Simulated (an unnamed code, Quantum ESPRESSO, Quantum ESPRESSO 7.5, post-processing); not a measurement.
# 1T-PbSeTe, 1 layer in an electric field

Aim: how 1T-PbSeTe, 1 layer screens a field along its normal, and what the field does to its bands.

Main program and level: Quantum ESPRESSO 7.5; plane-wave DFT, PBE, GBRV ultrasoft pseudopotentials (geometry and cross-check by the unnamed code with PAW datasets; geometry under PBE).

## (1) The structure

The cell holds 3 atoms: 1 Te, 1 Pb and 1 Se. Its edges and angles: a = 3.750 Å, b = 3.750 Å, c = 19.953 Å, α = 90.0°, β = 90.0°, γ = 120.0°. It derives from PbSeTe. Vacuum lies along c.

This sheet is a model structure: its symmetry is held, and its stability is not tested here.

## (2) Geometry from the unnamed code

A relaxation in the unnamed code fixes the structure of this slab for the runs on it.

input.yaml

```yaml
crystal:
  lattice:
    - [3.749942, 0.0, 0.0]
    - [-1.874971, 3.2475450347, 0.0]
    - [0.0, 0.0, 19.9533331033]
  atoms:
    - { symbol: Te, position: [0.6666666667, 0.3333333333, 0.4259939909] }
    - { symbol: Pb, position: [0.0, 0.0, 0.5080150909] }
    - { symbol: Se, position: [0.3333333333, 0.6666666667, 0.5740060091] }
kpoints:
  mp_grid: { grid: [12, 12, 1] }
hamiltonian:
  xc: pbe
scf:
  occupations: { method: fermi_dirac, width: 0.05 }
  convergence: { dr2_threshold: 1.0e-08 }
efield:
  axis: 3
  dipole_correction: true
  ramp_position: 0.97
  ramp_width: 0.04
relax:
  f_tol: 0.01
  cell: { fix: [c, alpha, beta] }
output:
  write_potential: true
  write_density: true
  volumetric_format: npy
```

Run with:

```sh
> dft run input.yaml --threads 4 --pin off --max-ram 8192MiB --backend cpu --events-out ev --progress --plain --runs-dir out
```

The runs that follow: self-consistent run: no field; electrostatic potential; bands along a path: no field; self-consistent run: field 0.1 V/Å; potential by pp.x; ground state: field 0.2 V/Å; band structure: field 0.2 V/Å; SCF with pw.x: field -0.2 V/Å; bands along a path: field -0.2 V/Å; valence density; density by pp.x; charge moved by a field of 0.2 V/Å; polarisability from the dipole between 0 and 0.1 V/A; dipole against field; cross-check with the unnamed code: field 0.1 V/Å; cross-check with the unnamed code: field -0.1 V/Å; dipole against field, the unnamed code; ground state, with eopreg = 0.02; worked from the printed numbers. Settings of the main run: tefield on, dipfield on, cutoff 40 Ry, smearing, fd smearing, smearing width 0.004 Ry, edir 3, emaxpos 0.97, eopreg 0.04, eamp 0 Hartree a.u., SCF threshold 1.00e-9 Ry, gbrv-pbe-1.5 potentials, 12×12×1 k-mesh, mpi ranks 4, pools 4, omp threads 1.

Before running: what should come out for the polarisability along the normal, a cell; and sheet polarisability 4πα/A?

The sheet answers a field with a polarisability of 6.88 Å³ a cell, or 4πα/A = 6.37 Å (PBE, GBRV ultrasoft). In pw.x the dipole follows the field linearly over the range tried. A perfect conductor 6.37 Å thick would screen alike; the outer atoms lie 3.97 Å apart. At 0.1 V/Å the sheet takes 0.637 eV off the potential drop.

- polarisability along the normal, a cell: 6.88 Å³
- sheet polarisability 4πα/A: 6.37 Å
- dipole without a field: -0.0245 e·Å
- gap along the path at 0 V/Å: none, the bands overlap

Quantum ESPRESSO and the unnamed code give 6.881 and 6.881 Å³ for the polarisability (pw.x from 0 and 0.1 V/Å, the unnamed code from ±0.1 V/Å), which agree. The ions stay at their zero-field places, so this is the electrons' response alone. Without a field the sheet has no gap. Spin-orbit coupling is left out; depending on the atoms that carry the levels of interest, it can split and shift them by tenths of an eV to an eV or more.

Wall times in the study that this comes from, which may hold more runs than are used here (PBE, TePbSe, 3 atoms), on shared hosts:

| program | run | k-mesh | cutoff | hardware | runs | wall time |
| --- | --- | --- | --- | --- | --- | --- |
| unnamed code | cell relaxation | 12×12×1 | 420 eV | 4 threads of Arm Neoverse V2 | 1 | 40 s |
| unnamed code | SCF | 12×12×1 | 420 eV | 4 threads of Arm Neoverse V2 | 2 | 4.3 to 4.7 s each |

Each time is that of one step. Some steps read the files of earlier runs, which need not all be listed here.

[Logs are printed without paths, hosts, clocks, repeated set-up lines and the standing remarks that a program may print on its own settings, such as how far it seeks lower states.]

[Hosts, paths, dates, database ids (printed as entryN), source tags and the programs' standing remarks are cut or masked in the printed files.]

[Maps of the electrostatic potential energy from the unnamed code leave out the sawtooth potential of an applied field or a dipole correction, so their vacuum need not be flat; planar profiles and work functions include it.]
